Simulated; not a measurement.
# Quasiparticle gap of WSSe/WSSe/WSSe (multilayer of trigonal-prismatic sheets), part 3 of 3

Wanted: the fundamental gap of WSSe/WSSe/WSSe (multilayer of trigonal-prismatic sheets) with a many-body correction, and what it costs.

LDA, then G0W0 on it, plane waves, PAW. Known limits of the many-body steps: not at the basis limit; coarse mesh for a sheet; no spin-orbit coupling.

So far. Step 3 (Bands along the symmetry lines): The gap is indirect, with the least direct gap 0.26 eV higher. Step 4 (The quasiparticle correction): The gap on the mesh goes from 0.52 eV to 1.04 eV, a correction of +0.52 eV. Between the two edge states, bare exchange in place of the xc potential would open the gap by 4.77 eV, and correlation takes back 4.25 eV. The start differs from the 0.43 eV found before because this mesh misses an edge.

## (5) What spin-orbit coupling does to the gap

Spin-orbit coupling can split or shift the edges; a non-collinear run measures by how much.

This step: DFT, LDA with spin-orbit coupling, plane waves, PAW; PAW set soft_1.

The input, input.yaml:

```yaml
crystal:
  lattice:
    - [3.1867613034, 0.0, 0.0]
    - [-1.5933806517, 2.7598162445, 0.0]
    - [0.0, 0.0, 54.6]
  atoms:
    - { symbol: W, position: [0.3333333333, 0.6666666667, 0.3873155061] }
    - { symbol: S, position: [0.6666666667, 0.3333333333, 0.415326609] }
    - { symbol: Se, position: [0.6666666667, 0.3333333333, 0.3562229381] }
    - { symbol: W, position: [0.6666666667, 0.3333333333, 0.5015781352] }
    - { symbol: S, position: [0.3333333333, 0.6666666667, 0.5295834703] }
    - { symbol: Se, position: [0.3333333333, 0.6666666667, 0.4704310147] }
    - { symbol: W, position: [0.3333333333, 0.6666666667, 0.6158240096] }
    - { symbol: S, position: [0.6666666667, 0.3333333333, 0.6437770619] }
    - { symbol: Se, position: [0.6666666667, 0.3333333333, 0.5846717375] }
  periodic: [true, true, false]
kpoints:
  mp_grid: { grid: [9, 9, 1] }
  band_path:
    path:
      - [0.0, 0.0, 0.0]
      - [0.5, 0.0, 0.0]
      - [0.3333333333, 0.3333333333, 0.0]
      - [0.1666666667, 0.1666666667, 0.0]
    npoints: 1
hamiltonian:
  xc: lda
  pseudopotentials: { kind: paw_fr, paw: { folder: soft_1 }, xc_functional: pbe }
scf:
  occupations: { method: fermi_dirac, width: 0.02 }
  n_extra_bands: 14
magnetization:
  noncollinear: true
  spin_orbit: true
output:
  eigenvalues: true
  forces: true
  stress: true
  write_density: true
  write_potential: true
  elf: true
  volumetric_format: npy
```

The run is started by

```bash
dft run input.yaml --threads 3 --pin off --max-ram 92160MiB --backend cuda --events-out ev --progress --plain --runs-dir out --devices 1 --max-vram 13GiB
```

Numbers of over 12 decimals in the logs are rounded to 6 here.

What it wrote:

```text
[...]
GPUs: using 1 of 1 available (devices: 1).
[...]
non-collinear run that drives no moment, with spin-orbit: no starting moment large enough to seed its density (crystal.atoms[].spin), no starting occupations that ask for one, no magnetisation constraint and no magnetic field, so the semilocal B_xc is pinned to zero
[...]
GPU FFT provider: cuFFT
GPU libraries: cuBLAS 13.8.2, cuFFT 12.4.0, cuSOLVER 12.3.4
Crystal: 9 atoms, lattice volume = 480.200 Å³
Basis set: ecut = 420 eV, 9471 PW (Γ)
Bands: 122, of which v1, the nominal top of the filled ones, is band 108 counted from 1 (107 counted from 0)
Symmetry: 6 space group operations + 6 with time reversal
[...]
k-points: 12 of 81 (time reversal used)
Projection manifold: j_resolved (fully-relativistic pseudo-atomic orbitals)
[...]
GPU buffer pool allocated for 216000 grid points (all kernels)
[...]
SCF iter   1: F=—  HF=-49229.882849 eV  |F-HF|=—  |Δ(HF+E_count)|=         —  Δρ=2.35e-2  dr2=4.52e0  dr2_m=0.00e0 (ungated)  ethr=3.10e-3  |M|=0.00e0 ∫|m|=0.00e0 μB  |m|>n=0.0e0 m-floor=0.0e0 τ_xc=0.0e0  β_m=0.30  ⟨swp⟩=11.9  Hψ=10130  notcnv=0
[...]
spin=Noncollinear: Resta preconditioning applied to the charge; magnetization (m_x, m_y, m_z) channels mix plain (no charge-response kernel on spin).
[...]
site 7: m = (+0.0000, +0.0000, +0.0000) μB, |m| = 0.0000 μB  (R = 0.99 Å)
  site 8: m = (+0.0000, +0.0000, +0.0000) μB, |m| = 0.0000 μB  (R = 1.03 Å)
Free energy (F): -49228.553077 eV
[...]
Internal energy: -49228.553073 eV  (E = F + TS)
E sigma→0 (E₀):  -49228.553075 eV
Entropy (-TS):   -0.000004 eV (-0.000 meV/atom)
Fermi energy:    -4.707489 eV
[...]
--- Forces (eV/Å), atoms counted from 1 ---
  atom   1  W     -0.00000000     0.00000000     0.00729236
  atom   2  S      0.00000000    -0.00000000     0.00415126
  atom   3  Se     0.00000000     0.00000000    -0.00997334
  atom   4  W      0.00000000     0.00000000     0.00740430
  atom   5  S      0.00000000     0.00000000     0.00354674
  atom   6  Se     0.00000000     0.00000000    -0.01097193
  atom   7  W      0.00000000     0.00000000     0.00839879
  atom   8  S      0.00000000     0.00000000     0.00197672
  atom   9  Se     0.00000000     0.00000000    -0.01121146
  max |Σ_I F_I| component: 6.13e-4 eV/Å
--- 2D stress c σ (N/m, compression-positive) ---
       -0.069154       0.000000       0.000000
        0.000000      -0.069154       0.000000
        0.000000       0.000000       0.000000
  P = ½ c Tr σ = -0.0692 N/m
--- Band table (eV; the first three rows and the last of 12) ---
  k-point 0: bands = [... 104 lower, -5.4811, -5.4811, -4.8944, -4.8944, -3.2845, -3.2845, -3.1814, -3.1814, ... 10 higher]
  k-point 1: bands = [... 104 lower, -5.6377, -5.5961, -5.1504, -5.1253, -3.6490, -3.5885, -3.3853, -3.2845, ... 10 higher]
  k-point 2: bands = [... 104 lower, -6.2552, -6.2337, -5.7431, -5.7077, -4.2827, -4.1119, -3.6127, -3.6026, ... 10 higher]
  k-point 11: bands = [... 104 lower, -5.8920, -5.5038, -5.2746, -4.8658, -4.4486, -4.4058, -3.8570, -3.8021, ... 10 higher]
  ° read free of the cell's end (the report's vacuum.weakly_bound_levels)
[key lines of the parts left out:]
SCF converged after 17 iterations
Magnetization: |M| = 0.0000 μB,  M = (+0.0000, +0.0000, +0.0000) μB
```

Wall time 18 s (1 × NVIDIA H100 80GB HBM3 (shared by 6 runs) with 3 threads of AMD EPYC 7R13 (Zen 3), shared host); peak memory 1.7 GiB.

This step gave:

| Quantity | Value |
| --- | --- |
| gap | 0.2661 eV |
| valence top at | K |
| conduction bottom at | k = (0.167, 0.167, 0.000) |
| least direct gap | 0.4172 eV |
| cell height | 54.6 Å |
| thickness between outer atoms | 15.70 Å |
| ionisation potential (top face) | 5.825 eV |
| electron affinity (top face) | 5.559 eV |

The gap stands −0.16 eV against LDA, and the valence top moves to (0.333, 0.333, 0.000).

With spin-orbit coupling the LDA gap goes from 0.427 eV to 0.266 eV, a change of −0.160 eV, read at the same corners and edge points and on the mesh. Added to the G0W0 gap, 0.947 eV (1.036 eV on the mesh, less 0.089 eV for edges off it), it gives 0.786 eV.

## (6) What came out

* LDA gap: 0.43 eV, indirect
* G0W0 gap on the mesh: 1.04 eV, from k = Γ to k = (0.111, 0.222, 0.000)
* G0W0 gap over the zone (rigid shift): 0.95 eV
* with the spin-orbit change: 0.79 eV
* GW settings: 9×9×1 mesh, 638 empty bands, screening to 70 eV, PAW set soft_1 files
* known limits: not at the basis limit; coarse mesh for a sheet

What this shows: The correction moves the gap on the mesh from 0.52 eV to 1.04 eV (+0.52 eV): the valence edge shifts by +0.19 eV and the conduction edge by +0.71 eV on the run's own scale; in a sheet such absolute shifts are far from their band limit. Z is 0.75 and 0.76 at the edges, as usual for well-defined quasiparticles. The GW step took 2.9 min, about 16 times the 11 s of the LDA step. The run is at finite bands, cutoff and mesh; with a second rung (309 bands and 38 eV gave 0.99 eV, 692 bands and 70 eV 1.04 eV), a line in one over the bands estimates the limit at 1.08 eV on this mesh. The coupling also moves a band edge to another k point, so its change of the gap does not carry over to G0W0 exactly. The mesh in the plane is coarse for a sheet; gap and any exciton binding can still move on denser ones.

[Paths, hosts, dates, memory and timing lines, banners, echoed tables and standing remarks are left out of the program output.]

[Logs are printed without paths, hosts, clocks, repeated set-up lines and the standing remarks that a program may print on its own settings, such as how far it seeks lower states.]

[Runs of the session that timed out or met a known fault of the program may be left out.]

[Cells called generated may have been cut or substituted from an entry of the Crystallography Open Database or the Materials Project.]

[Hosts, paths, dates, database ids (printed as entryN), source tags and the programs' standing remarks are cut or masked in the printed files.]
